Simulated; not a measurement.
Computed results, one entry a study.

### The F-CC-F chair bilayer (AA) between two gates

The cell holds 8 atoms: 4 F and 4 C. Its edges and angles: a = 2.598 Å, b = 2.598 Å, c = 48.174 Å, α = 90.0°, β = 90.0°, γ = 120.0°. Regions: layer 1: F-CC-F chair, 4 atoms (2 F and 2 C); layer 2: F-CC-F chair, 4 atoms (2 F and 2 C). Vacuum lies along c.

```xyz
8
Lattice="2.5979 0.0000 0.0000 -1.2989 2.2498 0.0000 0.0000 0.0000 48.1736" Properties=species:S:1:pos:R:3
F     1.2989    0.7499   19.5000
C     1.2989    0.7499   20.8714
C     0.0000    1.4999   21.3636
F     0.0000    1.4999   22.7347
F     1.2989    0.7499   25.4389
C     1.2989    0.7499   26.8100
C     0.0000    1.4999   27.3022
F     0.0000    1.4999   28.6736
```

| Item | Value |
| --- | --- |
| method | plane-wave DFT, PBE-D3(BJ), built-in PAW (and 1 further level or step) |
| program | unnamed code |
| settings of one run | cutoff 420 eV, 36×36×1 k-mesh, Fermi-Dirac occupations, smearing width 0.02585 eV, 2 layers, stack F-CC-F chair bilayer (AA), gates two, opposite, displacement field 0, distance from the layer to a gate 4.5 Å |
| cost | 8 runs, 6.6 min in all on 4 threads of Arm Neoverse V1, shared host (the runs of this entry) |
| notes | The program’s warnings: xc potential rough in thin density. |
| gap with uncharged gates | 3.09 eV |
| electrostatic distance between the gates | 11.3 Å |
| geometric distance between the gates | 18.2 Å |
| gap at 4.34 V/nm | 2.12 eV |

The gap goes from 3.09 to 2.12 eV at 4.3 V/nm. The layers screen the field: the voltage is that of a vacuum gap 6.9 Å narrower than the real distance.

[Logs are printed without paths, hosts, clocks, repeated set-up lines and the standing remarks that a program may print on its own settings, such as how far it seeks lower states.]

[Hosts, paths, dates, database ids (printed as entryN), source tags and the programs' standing remarks are cut or masked in the printed files.]

[Maps of the electrostatic potential energy from the program leave out the sawtooth potential of an applied field or a dipole correction, so their vacuum need not be flat; planar profiles and work functions include it.]
